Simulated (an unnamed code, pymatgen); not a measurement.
## Simulating diffraction from TlHS

Wanted: positions, intensities and indices of the lines of TlHS. A made-up structure: cell and coordinates come from a PBEsol relaxation of a made-up starting structure.

Library: pymatgen 2026.9.24; kinematic powder neutron diffraction, constant wavelength, bound coherent scattering lengths of natural elements, Lorentz factor 1/(sin² θ cos θ), nuclear scattering alone.

## Run 1: neutrons of λ = 2.52 Å

Contents of sample.cif:

```cif
data_sample
_cell_length_a 4.60170
_cell_length_b 6.33045
_cell_length_c 8.52952
_cell_angle_alpha 90.0000
_cell_angle_beta 90.0000
_cell_angle_gamma 90.0000
_space_group_name_H-M_alt 'Cmcm'
_space_group_IT_number 63
loop_
_space_group_symop_operation_xyz
  'x,y,z'
  '-x,-y,-z'
  '-x,-y,z+1/2'
  'x,y,-z+1/2'
  'x,-y,-z'
  '-x,y,z'
  '-x,y,-z+1/2'
  'x,-y,z+1/2'
  'x+1/2,y+1/2,z'
  '-x+1/2,-y+1/2,-z'
  '-x+1/2,-y+1/2,z+1/2'
  'x+1/2,y+1/2,-z+1/2'
  'x+1/2,-y+1/2,-z'
  '-x+1/2,y+1/2,z'
  '-x+1/2,y+1/2,-z+1/2'
  'x+1/2,-y+1/2,z+1/2'
loop_
_atom_site_label
_atom_site_type_symbol
_atom_site_fract_x
_atom_site_fract_y
_atom_site_fract_z
_atom_site_occupancy
  Tl1 Tl 0.500000 0.000000 0.000000 1
  S1 S 0.500000 0.61920 0.750000 1
  H1 H 0.500000 0.59668 0.250000 1
```

File run.py:

```python
from pymatgen.analysis.diffraction.neutron import NDCalculator
from pymatgen.core import Structure

s = Structure.from_file("sample.cif")
print(s.composition.formula, "|", len(s), "sites | density %.3f g/cm^3" % s.density)
calc = NDCalculator(wavelength=2.52)
pat = calc.get_pattern(s, two_theta_range=(10, 95))
print("2theta      d       I   hkl x multiplicity")
for tt, d, i, hkls in zip(pat.x, pat.d_hkls, pat.y, pat.hkls):
    if i >= 1:
        print("%7.3f %7.4f %7.2f  " % (tt, d, i) + " ".join("(" + " ".join(map(str, h["hkl"])) + ")x%d" % h["multiplicity"] for h in hkls))
```

```console
$ python run.py
```

```text
Tl4 H4 S4 | 12 sites | density 6.348 g/cm^3
2theta      d       I   hkl x multiplicity
 34.368  4.2648   63.42  (0 0 2)x2
 39.572  3.7222  100.00  (1 1 0)x4
 43.350  3.4115   29.61  (1 1 1)x8
 46.916  3.1652   22.96  (0 2 0)x2
 50.251  2.9675   27.91  (0 2 1)x4
 53.398  2.8043   76.18  (1 1 2)x8
 59.436  2.5417   51.67  (0 2 2)x4
 66.408  2.3009   14.02  (2 0 0)x2
 67.788  2.2594   14.54  (1 1 3)x8
 72.440  2.1324   12.49  (0 0 4)x2
 73.125  2.1152   15.98  (0 2 3)x4
 76.959  2.0250   34.90  (2 0 2)x4
 82.128  1.9181   32.24  (1 3 0)x4
 84.645  1.8714   23.05  (1 3 1)x8
 85.222  1.8611   19.79  (2 2 0)x4
 85.841  1.8503   63.50  (1 1 4)x8
 87.728  1.8183   26.31  (2 2 1)x8
 90.873  1.7685   18.74  (0 2 4)x4
 92.155  1.7493   39.50  (1 3 2)x8
```

Run time: 1.3 s on 4 threads of AMD EPYC 7B13 (Zen 3) (shared host), peak memory 0.18 GiB.

19 lines are printed; the strongest is 110 at 39.57° (d = 3.722 Å).

**Reading.** The cell of run 1 is orthorhombic, Cmcm. All indices obey h+k=2n, so the lattice is C-centred (C). Further conditions: h0l: l=2n (conditions on zones mark glide planes, those on rows screw axes). Absences alone leave Cmc2_1, C2cm and Cmcm; intensities must choose among them.

[Logs are printed without paths, hosts, clocks, repeated set-up lines and the standing remarks that a program may print on its own settings, such as how far it seeks lower states.]

[A formula made up here can match a known compound.]
